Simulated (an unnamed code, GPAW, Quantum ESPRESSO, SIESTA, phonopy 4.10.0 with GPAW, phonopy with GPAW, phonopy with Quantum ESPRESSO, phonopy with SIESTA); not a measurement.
# LiW (Pm-3m): bases and programs for finite displacements, part 3 of 3

Aim: the phonons of LiW (Pm-3m) from the forces of several programs and bases.

Quantum ESPRESSO 7.5; DFT LDA, scalar-relativistic, plane waves, JTH PAW pseudopotentials (first level; the others are named where they enter).

So far, highest frequency (cm⁻¹): step 5 (from forces to phonons, Quantum ESPRESSO LDA (own cell)) 572; step 8 (from forces to phonons, GPAW LDA (own cell)) 574; step 12 (from forces to phonons, SIESTA PBEsol DZP (own cell)) 574.

The structure was built from a prototype and need not be the compound's stable phase.

## Step 14: Displaced cells, GPAW LDA sz(dzp)

Atomic orbitals (sz(dzp)) on a grid make a smaller and less complete basis than plane waves.

This step: DFT LDA, scalar-relativistic, numerical atomic orbitals (sz(dzp)), GPAW PAW setups (GPAW 26.7.0).

forces.py reads:

```python
import os
import numpy as np
from ase.io import read, write
from gpaw import GPAW, FermiDirac
from glob import glob
from ase.parallel import parprint, world

def calculator(label):
    return GPAW(mode='lcao', basis='sz(dzp)', h=0.14, xc='LDA', kpts={'size': (6, 6, 6), 'gamma': True},
                occupations=FermiDirac(0.1), convergence={'density': 1e-7}, maxiter=200, txt=label + '.txt')

forces = []
for name in sorted(glob('POSCAR-*')):
    atoms = read(name, format='vasp')
    atoms.calc = calculator(name.replace('POSCAR', 'disp'))
    forces.append(atoms.get_forces())
    parprint(name, 'energy', round(atoms.get_potential_energy(), 6), 'eV  largest force', round(float(abs(forces[-1]).max()), 5), 'eV/A', flush=True)
if world.rank == 0:
    np.save('forces.npy', np.array(forces))
```

POSCAR reads:

```
Li W 
 1.0000000000000000
     2.9251730999999994    0.0000000000000000    0.0000000000000000
     0.0000000000000000    2.9251730999999994    0.0000000000000000
     0.0000000000000000    0.0000000000000000    2.9251730999999994
 Li  W  
   1   1
Direct
  0.0000000000000000  0.0000000000000000  0.0000000000000000
  0.5000000000000000  0.5000000000000000  0.5000000000000000
```

displace.py reads:

```python
import phonopy
from phonopy.interface.calculator import read_crystal_structure, write_supercells_with_displacements

cell, info = read_crystal_structure('POSCAR', interface_mode='vasp')
ph = phonopy.Phonopy(cell, supercell_matrix=[2, 2, 2], primitive_matrix='P')
ph.generate_displacements(distance=0.02)
write_supercells_with_displacements('vasp', ph.supercell, ph.supercells_with_displacements)
ph.save('phonopy_disp.yaml')
print(len(ph.supercells_with_displacements), 'displaced supercells of', len(ph.supercell), 'atoms')
```

Command:

```
$ python displace.py
$ mpirun -n 4 gpaw python forces.py
```

Log:

```text
POSCAR-001 energy -88.947621 eV  largest force 0.19133 eV/A
POSCAR-002 energy -88.949595 eV  largest force 0.1091 eV/A
```

Numbers from this step:

| Property | Result |
| --- | --- |
| net force left over, by displaced cell | 9.00e-5, 0.00387 eV/Å |

The largest force components lie between 0.11 and 0.19 eV/Å.

## Step 15: From forces to phonons, GPAW LDA sz(dzp)

phonons.py reads:

```python
import numpy as np
import phonopy

ph = phonopy.load('phonopy_disp.yaml', produce_fc=False, is_nac=False)
f = np.load('forces.npy')
ph.forces = f - f.mean(axis=1, keepdims=True)
ph.produce_force_constants()
ph.symmetrize_force_constants()
ph.run_mesh([2, 2, 2], is_gamma_center=True)
for q, w, x in zip(ph.mesh.qpoints, ph.mesh.weights, ph.mesh.frequencies):
    print('q', np.round(q, 4), 'weight', w, 'THz', np.round(x, 3))
ph.run_mesh([15, 15, 15], is_gamma_center=True)
ph.run_thermal_properties(temperatures=[100, 300], cutoff_frequency=0.05)
for t, F, S, C in zip(*ph.thermal_properties.thermal_properties):
    print(f'T {t:.0f} K  F {F:.3f} kJ/mol  S {S:.3f} J/K/mol  Cv {C:.3f} J/K/mol')
```

Command:

```
$ python phonons.py
```

Log:

```text
q [0. 0. 0.] weight 1 THz [-0.     0.     0.    18.575 18.575 18.575]
q [-0.5  0.   0. ] weight 3 THz [-1.838  2.723  2.723 17.156 17.156 18.686]
q [-0.5 -0.5  0. ] weight 3 THz [-4.558 -4.558  1.779 18.189 19.885 19.885]
q [-0.5 -0.5 -0.5] weight 1 THz [-4.026 -4.026 -4.026 18.286 18.286 18.286]
T 100 K  F 10.923 kJ/mol  S 10.589 J/K/mol  Cv 8.191 J/K/mol
T 300 K  F 7.354 kJ/mol  S 24.969 J/K/mol  Cv 20.990 J/K/mol
```

Numbers from this step:

```yaml
share_of_modes_beyond_3i_cm_minus1_on_the_dense_interpolated_mesh: 0.3309
lowest_frequency_on_the_path: -152.0 cm⁻¹
highest_optical_zone_centre_mode_no_lo_to_term: 619.6 cm⁻¹
lowest_optical_zone_centre_mode: 619.6 cm⁻¹
lowest_mode_on_the_q_mesh_acoustic_ones_at_the_zone_centre_apart: -152.0 cm⁻¹
```

No LO-TO term; unit eigenvectors of the mass-weighted matrix. Modes at Γ, with each element's share of the kinetic energy:

| mode | frequency (cm⁻¹) | symmetry | Li % | W % |
| --- | --- | --- | --- | --- |
| 1 | 0.0 | T1u | 4 | 96 |
| 2 | 0.0 | T1u | 4 | 96 |
| 3 | 0.0 | T1u | 4 | 96 |
| 4 | 619.6 | T1u | 96 | 4 |
| 5 | 619.6 | T1u | 96 | 4 |
| 6 | 619.6 | T1u | 96 | 4 |

Frequencies (cm⁻¹) at each irreducible wavevector; negative means imaginary. Frequencies by wavevector:

| q (fractions) | star | mode 1 | mode 2 | mode 3 | mode 4 | mode 5 | mode 6 |
| --- | --- | --- | --- | --- | --- | --- | --- |
| 0 0 0 | 1 | 0 | 0 | 0 | 619.6 | 619.6 | 619.6 |
| -0.5 0 0 | 3 | -61.3 | 90.82 | 90.82 | 572.2 | 572.2 | 623.3 |
| -0.5 -0.5 0 | 3 | -152 | -152 | 59.35 | 606.7 | 663.3 | 663.3 |
| -0.5 -0.5 -0.5 | 1 | -134.3 | -134.3 | -134.3 | 610 | 610 | 610 |

The thermal lines of the log leave the imaginary modes out and are not taken as results.

The top of the spectrum, reached at another wavevector, goes from 572 cm⁻¹ in the first level to 663 cm⁻¹ in the same cell.

## Step 16: The two compared: Quantum ESPRESSO LDA JTH PAW 50 (own cell) and GPAW LDA sz(dzp)

Modes are paired by rank here, not by symmetry.

Numbers from this step:

```
root-mean-square difference             : 52.02 cm⁻¹
largest difference                      : 99.15 cm⁻¹
root-mean-square difference on the path : 49.5 cm⁻¹
largest difference on the path          : 99.1 cm⁻¹
```

The 12 of 21 modes that differ most. Frequencies side by side:

| q (reciprocal lattice) | mode | Quantum ESPRESSO LDA JTH PAW 50 (own cell) (cm⁻¹) | GPAW LDA sz(dzp) (cm⁻¹) |
| --- | --- | --- | --- |
| 0 0 0 | 4 | 572.3 | 619.6 |
| 0 0 0 | 5 | 572.3 | 619.6 |
| 0 0 0 | 6 | 572.3 | 619.6 |
| -0.5 0 0 | 6 | 550.5 | 623.3 |
| -0.5 -0.5 0 | 4 | 564.2 | 606.7 |
| -0.5 -0.5 0 | 5 | 564.2 | 663.3 |
| -0.5 -0.5 0 | 6 | 571.4 | 663.3 |
| -0.5 -0.5 -0.5 | 1 | -93.96 | -134.3 |
| -0.5 -0.5 -0.5 | 2 | -93.96 | -134.3 |
| -0.5 -0.5 -0.5 | 4 | 539.5 | 610 |
| -0.5 -0.5 -0.5 | 5 | 539.5 | 610 |
| -0.5 -0.5 -0.5 | 6 | 539.5 | 610 |

Lines: Quantum ESPRESSO LDA JTH PAW 50 (own cell). Phonon branches along the path, in cm⁻¹:

| point | branch 1 | branch 2 | branch 3 | branch 4 | branch 5 | branch 6 |
| --- | --- | --- | --- | --- | --- | --- |
| Γ | 0 | 0 | 0 | 572 | 572 | 572 |
| halfway | -22 | 65 | 65 | 555 | 555 | 562 |
| X | -27 | 95 | 95 | 536 | 536 | 550 |
| halfway | -96 | -65 | 83 | 550 | 554 | 558 |
| M | -130 | -130 | 68 | 564 | 564 | 571 |
| halfway | -95 | 66 | 74 | 550 | 554 | 562 |
| Γ | 0 | 0 | 0 | 572 | 572 | 572 |
| halfway | -66 | -66 | 15 | 552 | 556 | 556 |
| R | -94 | -94 | -94 | 540 | 540 | 540 |
| halfway | -105 | -83 | 24 | 550 | 555 | 556 |
| X | -27 | 95 | 95 | 536 | 536 | 550 |
| R | -94 | -94 | -94 | 540 | 540 | 540 |
| halfway | -114 | -114 | -46 | 552 | 552 | 556 |
| M | -130 | -130 | 68 | 564 | 564 | 571 |

The same for GPAW LDA sz(dzp):

| point | branch 1 | branch 2 | branch 3 | branch 4 | branch 5 | branch 6 |
| --- | --- | --- | --- | --- | --- | --- |
| Γ | 0 | 0 | 0 | 620 | 620 | 620 |
| X | -61 | 91 | 91 | 572 | 572 | 623 |
| M | -152 | -152 | 59 | 607 | 663 | 663 |
| Γ | 0 | 0 | 0 | 620 | 620 | 620 |
| R | -134 | -134 | -134 | 610 | 610 | 610 |
| X | -61 | 91 | 91 | 572 | 572 | 623 |
| R | -134 | -134 | -134 | 610 | 610 | 610 |
| M | -152 | -152 | 59 | 607 | 663 | 663 |

The first set of phonon branches as a text plot (rows in cm⁻¹):

```
    646 |
    612 |
    578 |****        ******* *********                        ***
    544 |   **********   ******      **************************
    510 |
    476 |
    442 |
    409 |
    375 |
    341 |
    307 |
    273 |
    239 |
    205 |
    171 |
    137 |
    103 |     ******                                   ***
     69 |   **   ** ************    ****             ***       **
     35 | **                *  *** *                *         *
      1 |***                     ***    *
    -33 |   ****** *            **  ***            *  * **   *
    -67 |         *        * ***       ****      ** ** *   **
   -101 |          ***   ****             *************   ****
   -135 |             *****                                   ***
         Γ      X      M          Γ            R         R      M
```

Differences on the mesh leave out the acoustic modes at Γ and count each listed wavevector once.

The largest difference on the solved modes is 99.2 cm⁻¹, 17 % of the first level's highest frequency, between 564 and 663 cm⁻¹ as paired by rank.

## Step 17: The ladder

Results are set side by side.

No LO-TO term in any row. Ladder, by row:

| level | volume (Å³/atom) | highest (cm⁻¹) | mean of the real modes (cm⁻¹) | deepest imaginary point, path included (cm⁻¹; 0: none) | zero-point energy (eV/cell) | supercell |
| --- | --- | --- | --- | --- | --- | --- |
| Quantum ESPRESSO LDA JTH PAW 50 (own cell) | 12.52 | 572.3 | 411.1 | -130.1 | – | 2x2x2 |
| GPAW LDA 650 (own cell) | 12.61 | 573.7 | 413.7 | -132 | – | 2x2x2 |
| SIESTA PBEsol DZP (own cell) | 12.88 | 573.7 | 416.5 | -130.3 | – | 2x2x2 |
| GPAW LDA sz(dzp) | 12.52 | 663.3 | 476.3 | -152 | – | 2x2x2 |

The highest mode spans 572.3 to 663.3 cm⁻¹ over the rows.

## Step 18: Results

```yaml
space_group_after_relaxation: Pm-3m
highest_optical_zone_centre_mode_no_lo_to_term_first_level: 572.3 cm⁻¹
lowest_mode_on_the_q_mesh_acoustic_ones_at_the_zone_centre_apart_first_level: -130.1 cm⁻¹
highest_frequency_quantum_espresso_lda_jth_paw_50_own_cell: 572.3 cm⁻¹
highest_frequency_gpaw_lda_650_own_cell: 573.7 cm⁻¹
highest_frequency_siesta_pbesol_dzp_own_cell: 573.7 cm⁻¹
highest_frequency_gpaw_lda_sz_dzp: 663.3 cm⁻¹
```

In words: In the first level's cell, GPAW LDA sz(dzp) misses Quantum ESPRESSO LDA JTH PAW 50 by 9.1 % of its highest frequency (root mean square). Each in its own relaxed cell, GPAW LDA 650 misses Quantum ESPRESSO LDA JTH PAW 50 by 0.65 %, and SIESTA PBEsol DZP, the farthest, misses it by 0.78 % of its highest frequency (root mean square). With Quantum ESPRESSO LDA, LiW is unstable, with a mode at 130i cm⁻¹, and its spectrum reaches 572 cm⁻¹. Of the further levels GPAW LDA 650 (own cell) and SIESTA PBEsol DZP (own cell) stand closest, 0.49 % apart by the same measure. Imaginary modes count as negative numbers here; near zero a small change of the force constants moves a frequency far, so these shares overstate differences in soft modes and another measure could rank the levels otherwise. Where modes are paired by rank, a crossing of modes can hide larger changes than these shares show. These are harmonic frequencies at zero temperature: anharmonic shifts and linewidths and thermal expansion are left out. Spin-orbit coupling is left out, which can matter for the heavy elements here. In a metal the frequencies hang on the k mesh and the smearing, most of all near Kohn anomalies. The runs are without spin polarisation, although the cell has an odd electron count or an open d or f shell, so a magnetic state was not tested. The unnamed code's run uses PAW files made for PBE under another functional. The q mesh stands for a supercell only 5.9 Å across, so branches between the solved wavevectors are rough. The structure is a hypothetical one, built on a prototype. The electrons are smeared by 0.1 eV in the forces, which acts like an electron temperature; in a metal or semimetal, modes can move by several per cent with it and with the k mesh.

[Host names and launcher messages were left out of these logs when they were recorded.]

[Logs are printed without paths, hosts, clocks, repeated set-up lines and the standing remarks that a program may print on its own settings, such as how far it seeks lower states.]

[Hosts, paths, dates, database ids (printed as entryN), source tags and the programs' standing remarks are cut or masked in the printed files.]
